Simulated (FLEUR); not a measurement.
# Collinear magnetic orders of 1 ML V on Pt(001), 1 substrate layers with FLEUR

Aim: find out whether 1 ML V on Pt(001), 1 substrate layers carries moments, and which collinear order costs least.

Main program and level: FLEUR MaX-R8.1; LDA (VWN); all-electron FLAPW film, Dirac cores, scalar-relativistic bands.

## 1. The starting structure

The cell holds 2 atoms: 1 Pt and 1 V. Cell: a = 2.773 Å, b = 2.773 Å, c = 15.894 Å, α = 90.0°, β = 90.0°, γ = 90.0°. Pseudomorphic film on a typed substrate lattice, hard-sphere layer spacings, unrelaxed. Vacuum lies along c.

As a file:

```
Pt V
1.0
     2.77313    0.00000    0.00000
     0.00000    2.77313    0.00000
     0.00000    0.00000   15.89447
Pt V
1 1
Direct
  0.00000 0.00000 0.44040
  0.50000 0.50000 0.55959
```

## 2. Order 1, typed as ferro ++

The parallel start is the test of whether parallel moments hold.

inpgen writes inp.xml from crystal.txt; cutoffs, mixing, functional, smearing and local orbitals are then set in the file. The k list default-1 (kpts.xml, not shown) is a Γ-centred 10×10×1 mesh; where the ranks do not divide the number of points, some are split in two of half the weight. The seed on Pt dies away in this run, so the pattern is judged on the other seeded atoms.

File inp.xml:

```
<?xml version="1.0" encoding="UTF-8" standalone="no"?>
<fleurInput fleurInputVersion="0.39">
   <comment>
      VPt
   </comment>
   <calculationSetup>
      <cutoffs Kmax="3.6" Gmax="10.8" GmaxXC="10.8" numbands="0"/>
      <scfLoop itmax="120" minDistance="0.00002" maxIterBroyd="15" imix="Anderson" alpha="0.03" precondParam="0.0" spinf="2.0" sdNocoIR="T"/>
      <coreElectrons ctail="T" frcor="F" kcrel="0" coretail_lmax="0"/>
      <xcFunctional name="vwn" relativisticCorrections="F"/>
      <magnetism jspins="2"/>
      <soc l_soc="F" theta="0.0" phi="0.0" spav="F"/>
      <expertModes spex="0" secvar="F"/>
      <geometryOptimization l_f="F" forcealpha="1.0" forcemix="BFGS" epsdisp="0.00001" epsforce="0.00001"/>
      <ldaU l_linMix="F" mixParam="0.05" spinf="1.0"/>
   </calculationSetup>
   <cell>
      <bzIntegration valenceElectrons="29.0" mode="hist" fermiSmearingEnergy="0.00183747">
         <kPointListSelection listName="default-1"/>
         <xi:include xmlns:xi="http://www.w3.org/2001/XInclude" href="kpts.xml"> </xi:include>
      </bzIntegration>
      <xi:include xmlns:xi="http://www.w3.org/2001/XInclude" href="sym.xml"> </xi:include>
      <filmLattice scale="1.0" dVac="9.28" dTilda="11.78">
         <bravaisMatrixFilm>
            <row-1>    5.2404580976381219     0.0000000000000000</row-1>
            <row-2>    0.0000000000000000     5.2404580976381219</row-2>
         </bravaisMatrixFilm>
         <vacuumEnergyParameters vacuum="1" spinUp="-.25" spinDown="-.25"/>
         <vacuumEnergyParameters vacuum="2" spinUp="-.25" spinDown="-.25"/>
      </filmLattice>
   </cell>
   <atomSpecies>
      <species name="Platinum (.600" element="Pt" atomicNumber="78">
         <mtSphere radius="2.45" gridPoints="811" logIncrement="0.016"/>
         <atomicCutoffs lmax="10" lnonsphr="8"/>
         <electronConfig flipSpins="F">
            <coreConfig>(1s1/2) (2s1/2) (2p1/2) (2p3/2) (3s1/2) (3p1/2) (3p3/2) (4s1/2) (3d3/2) (3d5/2) (4p1/2) (4p3/2) (5s1/2) (4d3/2) (4d5/2) (4f5/2) (4f7/2)</coreConfig>
            <valenceConfig>(5p1/2) (5p3/2) (6s1/2) (5d3/2) (5d5/2)</valenceConfig>
            <stateOccupation state="(6s1/2)" spinUp="0.5" spinDown="0.5"/>
            <stateOccupation state="(5d3/2)" spinUp="1.8" spinDown="1.8"/>
            <stateOccupation state="(5d5/2)" spinUp="3.0" spinDown="2.4"/>
         </electronConfig>
         <energyParameters s="6" p="6" d="5" f="5"/>
         <lo type="SCLO" l="1" n="5" eDeriv="0"/>
      </species>
      <species name="Vanadium (1.501" element="V" atomicNumber="23">
         <mtSphere radius="2.45" gridPoints="811" logIncrement="0.015"/>
         <atomicCutoffs lmax="10" lnonsphr="8"/>
         <electronConfig flipSpins="F">
            <coreConfig>(1s1/2) (2s1/2) (2p1/2) (2p3/2)</coreConfig>
            <valenceConfig>(3s1/2) (3p1/2) (3p3/2) (4s1/2) (3d3/2) (3d5/2)</valenceConfig>
            <stateOccupation state="(3d3/2)" spinUp="0.6" spinDown="0.6"/>
            <stateOccupation state="(3d5/2)" spinUp="1.6505" spinDown="0.1495"/>
         </electronConfig>
         <energyParameters s="4" p="4" d="3" f="4"/>
         <lo type="SCLO" l="0" n="3" eDeriv="0"/>
         <lo type="SCLO" l="1" n="3" eDeriv="0"/>
      </species>
   </atomSpecies>
   <atomGroups>
      <atomGroup species="Platinum (.600">
         <filmPos label="                   1">.0000000000 .0000000000 -1.7900075032</filmPos>
         <force calculate="T" relaxXYZ="TTT"/>
      </atomGroup>
      <atomGroup species="Vanadium (1.501">
         <filmPos label="                   2">1.000/2.000 1.000/2.000 1.7900075032</filmPos>
         <force calculate="T" relaxXYZ="TTT"/>
      </atomGroup>
   </atomGroups>
   <output dos="F" band="F" slice="F">
      <bandDOS minEnergy="-.5*Htr" maxEnergy="0.5*Htr" sigma="0.015" storeEVData="T"/>
      <plotting iplot="0" polar="F">
         <plot TwoD="T" vec1="  1.0  0.0  0.0" vec2="  0.0  1.0  0.0" vec3="  0.0  0.0  1.0" zero="  0.0  0.0 -0.5" file="plot"/>
      </plotting>
      <moessbauerParams electricFieldGradient="F" isomerShift="F" coreHyperfine="F" valenceHyperfine="F"/>
   </output>
</fleurInput>
```

File crystal.txt:

```
VPt
&input film=T cartesian=F /
2.77313100000  0.00000000000  0.00000000000
0.00000000000  2.77313100000  0.00000000000
0.00000000000  0.00000000000  1.00000000000
1.8897261246
1.0 1.0 1.0

2
78 0.00000000000  0.00000000000  -1.79000750318 : 0.600
23 0.50000000000  0.50000000000  1.79000750318 : 1.501

&kpt div1=10 div2=10 div3=1 gamma=T /
```

Launch:

```
$ OMP_NUM_THREADS=1 inpgen -f crystal.txt > inpgen.log  # inp.xml is then edited as shown
$ OMP_NUM_THREADS=1 mpirun -n 4 fleur_MPI > fleur.log
```

Output:

```text
Welcome to FLEUR        (www.flapw.de)
      MaX-Release 8.1          (www.max-centre.eu)

 ========== k-point set info ==========
 Selected k-point list: default-1
 k-point list type: mesh
 0 x 0 x 0
 Number of k points: 24

 ------------Calculation Setup---------------------------
 Number of MPI-tasks      :            4
 Number of PE/node        :            4
 Number of OMP-threads    :            1
 k-points in parallel     :            4
 pe's per k-point         :            1
 No of k-point loops      :            6
 Eigenvalue solver        :       lapack
 Number of basis functions:          277
 Approximate size of matrices (H+S) per k-point:         0.002 GB
 --------------------------------------------------------
 Iteration:     1   Distance:      37.73430894 me/bohr^3
 Iteration:     2   Distance:      14.40750173 me/bohr^3
 Iteration:     3   Distance:      13.63253002 me/bohr^3
 Iteration:     4   Distance:       8.12053233 me/bohr^3
 Iteration:     5   Distance:       7.29112062 me/bohr^3
 Iteration:     6   Distance:       6.05575372 me/bohr^3
 Iteration:     7   Distance:       4.15742619 me/bohr^3
 Iteration:     8   Distance:       3.94683423 me/bohr^3
 Iteration:     9   Distance:       3.06093209 me/bohr^3
 Iteration:    10   Distance:       2.72436101 me/bohr^3
[... 35 iterations left out ...]
 Iteration:    46   Distance:       0.00163614 me/bohr^3
 Iteration:    47   Distance:       0.00117018 me/bohr^3
 Iteration:    48   Distance:       0.00084394 me/bohr^3
 Iteration:    49   Distance:       0.00110516 me/bohr^3
 Iteration:    50   Distance:       0.00037984 me/bohr^3
 Iteration:    51   Distance:       0.00010078 me/bohr^3
 Iteration:    52   Distance:       0.00009598 me/bohr^3
 Iteration:    53   Distance:       0.00006295 me/bohr^3
 Iteration:    54   Distance:       0.00003271 me/bohr^3
 Iteration:    55   Distance:       0.00000676 me/bohr^3

 ********************************************************************
 Run finished successfully
 Stop message:
   all done
 ********************************************************************

--- out.xml (last complete iteration) ---
<iteration numberForCurrentRun="   55" overallNumber="   55">
         [... left out ...]
         <bandgap value="0.0028364457" units="eV"/>
         <sumValenceSingleParticleEnergies value="-31.0515667442" units="Htr"/>
         <FermiEnergy value="-0.1765222526" units="Htr"/>
         <valenceDensity>
            <mtCharges spin="1">
               <mtCharge atomType="1" total="7.1349947" s="0.2614869" p="3.1100583" d="3.7459551" f="0.0136948"/>
               <mtCharge atomType="2" total="5.9258178" s="1.1533750" p="3.1063693" d="1.6495707" f="0.0123294"/>
            </mtCharges>
            <mtCharges spin="2">
               <mtCharge atomType="1" total="7.1439405" s="0.2649102" p="3.1083279" d="3.7537244" f="0.0133845"/>
               <mtCharge atomType="2" total="5.6111624" s="1.1502007" p="3.0983424" d="1.3469148" f="0.0116662"/>
            </mtCharges>
            <spinDependentCharge spin="1" total="14.6871775" interstitial="1.4943994" mtSpheres="13.0608126" vacuum1="0.0771842" vacuum2="0.0547814"/>
            <spinDependentCharge spin="2" total="14.3128227" interstitial="1.4466043" mtSpheres="12.7551029" vacuum1="0.0563306" vacuum2="0.0547849"/>
            <totalCharge value="29.0000002745"/>
         </valenceDensity>
         [... left out ...]
         <allElectronCharges>
            <spinDependentCharge spin="1" total="50.6871775" interstitial="1.4950714" mtSpheres="49.0601379" vacuum1="0.0771842" vacuum2="0.0547840"/>
            <spinDependentCharge spin="2" total="50.3128227" interstitial="1.4472764" mtSpheres="48.7544282" vacuum1="0.0563306" vacuum2="0.0547876"/>
            <totalCharge value="101.0000002649"/>
         </allElectronCharges>
         <magneticMomentsInMTSpheres units="muBohr">
            <globalMagMoment atomType="1" vec="0.00000   0.00000  -0.00895"/>
            <localMagMoment atomType="1" vec="0.00000   0.00000  -0.00895"/>
            <globalMagMoment atomType="2" vec="0.00000   0.00000   0.31466"/>
            <localMagMoment atomType="2" vec="0.00000   0.00000   0.31466"/>
         </magneticMomentsInMTSpheres>
         <moessbauerParams unitsHFF="kG" unitsIS="e/bohr^3" unitsEFG="Htr/bohr^2">
         </moessbauerParams>
         <totalEnergy value="   -19383.8258838075" units="Htr">
            <sumOfEigenvalues value="   -11929.7114574652">
               <coreElectrons value="-11898.6598907210"/>
               <valenceElectrons value="-31.0515667442"/>
            </sumOfEigenvalues>
            <densityCoulombPotentialIntegral value="-33461.0039938119"/>
            <densityEffectivePotentialIntegral value="-33978.9340081686"/>
            <chargeDenXCDenIntegral value="-390.2891131232"/>
            <FockExchangeEnergyValence value="0.0000000000"/>
            <FockExchangeEnergyCore value="0.0000000000"/>
            <atomTypeDependentContributions atomType="1">
               <electronNucleiInteractionDifferentMTs value="23162.4831576371"/>
               <MadelungTerm value="-20.5945930006"/>
            </atomTypeDependentContributions>
            <atomTypeDependentContributions atomType="2">
               <electronNucleiInteractionDifferentMTs value="1124.5554365824"/>
               <MadelungTerm value="-4.6241372615"/>
            </atomTypeDependentContributions>
            <tkbTimesEntropy value="0.0009575064"/>
            <freeEnergy value="-19383.8268413139"/>
            <extrapolationTo0K value="-19383.8263625607"/>
         </totalEnergy>
         <densityConvergence units="me/bohr^3">
            <chargeDensity spin="1" distance="0.0000045052"/>
            <chargeDensity spin="2" distance="0.0000041605"/>
            <overallChargeDensity distance="0.0000054381"/>
            <spinDensity distance="0.0000067557"/>
         </densityConvergence>
      </iteration>
```

Elapsed: 37 s, on 4 MPI ranks of Intel Xeon 6975P-C (Granite Rapids), shared host; peak memory 0.32 GiB; 2.5 min of CPU time.

Numbers from this step:

- free energy: -527460.7991 eV
- program's band gap on this mesh (in a metal only a level spacing): 0.002836 eV
- magnetization: 0.3744 μB
- final state: ferromagnetic
- largest moment: 0.3147 μB

After 55 cycles the largest moment stands at 0.315 μB.

(Part 1 of 4 ends here.)

[Logs and program files are shortened in this print: banners, set-up blocks, solver, clock and traceback lines can be left out without a mark of their own.]

[Logs are printed without paths, hosts, clocks, repeated set-up lines and the standing remarks that a program may print on its own settings, such as how far it seeks lower states.]

[Hosts, paths, dates, database ids (printed as entryN), source tags and the programs' standing remarks are cut or masked in the printed files.]

[Where a cell is said to come from a database of computed structures, the database is the Materials Project.]
